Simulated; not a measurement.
# 1T-SrI2 monolayer in a perpendicular field

Wanted: the out-of-plane response of the 1T-SrI2 monolayer. A positive field points along +c.

Main program and level: unnamed code; plane-wave DFT, PBE-D3(BJ), built-in PAW, in the first sound run; inputs show where later runs differ.

### Step 1. The structure

The cell holds 3 atoms: 2 I and 1 Sr. Cell: a = 4.522 Å, b = 4.522 Å, c = 38.812 Å, α = 90.0°, β = 90.0°, γ = 120.0°. Vacuum lies along c.

### Step 2. Relaxation

The starting cell is a guess, so the in-plane lattice and the atoms are relaxed first, with the slab cut off from its images along the normal.

File input.yaml:

```yaml
crystal:
  lattice:
    - [4.522365, 0.0, 0.0]
    - [-2.2611825, 3.9164829752, 0.0]
    - [0.0, 0.0, 38.8123622131]
  atoms:
    - { symbol: I, position: [0.6666666667, 0.3333333333, 0.4495990196] }
    - { symbol: Sr, position: [0.0, 0.0, 0.5] }
    - { symbol: I, position: [0.3333333333, 0.6666666667, 0.5504009804] }
  periodic: [true, true, false]
kpoints:
  mp_grid: { grid: [12, 12, 1] }
hamiltonian:
  xc: pbe
  dispersion: d3bj
scf:
  occupations: { method: fermi_dirac, width: 0.05 }
  convergence: { dr2_threshold: 1.0e-09 }
relax:
  f_tol: 0.004
  max_steps: 90
  cell: {}
output:
  write_potential: true
  write_density: true
  volumetric_format: npy
```

On the command line:

```console
dft run input.yaml --threads 4 --pin off --max-ram 6144MiB --backend cpu --events-out ev --progress --plain --runs-dir out
```

The runs that follow: atoms held, field 0; atoms held, field 0.1 V/Å; single point, field -0.1 V/Å; atoms held, field 0.5 V/Å; single point, field -0.3 V/Å; response, atoms held; relaxing in the field, field 0.1 V/Å; field on, atoms free, field -0.1 V/Å; response, atoms relaxed; with spin-orbit coupling; with spin-orbit coupling, field -0.2 V/Å; varying the input; A changed input. Settings of the main run: cutoff 420 eV, 12×12×1 k-mesh, smearing width 0.02585 eV, 1 layers, stack 1T-SrI2 monolayer.

What does the calculation give for the gap without field; and equivalent conductor thickness, atoms held?

The induced dipole equals that of a perfect conductor 5.06 Å thick, while the outer atoms lie 3.66 Å apart; an out-of-plane ε follows only once a thickness t is chosen, by 1 − 1/ε = 5.06 Å / t. The gap goes from 4.21 eV to 4.15 eV at 0.5 V/Å. In a field the lowest empty level of a wide-gap layer can be a state in the vacuum, whose place depends on the cell. Letting the atoms follow the field adds 0.41 Å to the equivalent conductor thickness: the ionic part of the response.

```
gap without field                             : 4.21 eV
ionisation energy, upper face                 : 6.85 eV
electron affinity, upper face                 : 2.64 eV
equivalent conductor thickness, atoms held    : 5.06 Å
equivalent conductor thickness, atoms relaxed : 5.47 Å
```

Semilocal functionals give gaps that are too small, and excitons are not included. The field series itself is without spin-orbit coupling.

Wall times in the study that this comes from, which may hold more runs than are used here (SrI2, 3 atoms, k-mesh 12×12×1, cutoff 420 eV), all on 4 threads of Intel Xeon Platinum 8375C at 2.90GHz (Ice Lake), shared host:

| run | level | runs | wall time |
| --- | --- | --- | --- |
| cell relaxation | PBE-D3(BJ) | 1 | 28 s |
| SCF, bands and DOS | PBE-D3(BJ) | 2 | 13 to 15 s each |
| SCF and bands | PBE-D3(BJ) | 3 | 9.2 to 11 s each |
| relaxation of atoms | PBE-D3(BJ) | 2 | 11 to 12 s each |
| SCF and bands | PBE, spin-orbit | 2 | 45 to 55 s each |

[Logs are printed without paths, hosts, clocks, repeated set-up lines and the standing remarks that a program may print on its own settings, such as how far it seeks lower states.]

[Hosts, paths, dates, database ids (printed as entryN), source tags and the programs' standing remarks are cut or masked in the printed files.]

[Maps of the electrostatic potential energy from the program leave out the sawtooth potential of an applied field or a dipole correction, so their vacuum need not be flat; planar profiles and work functions include it.]
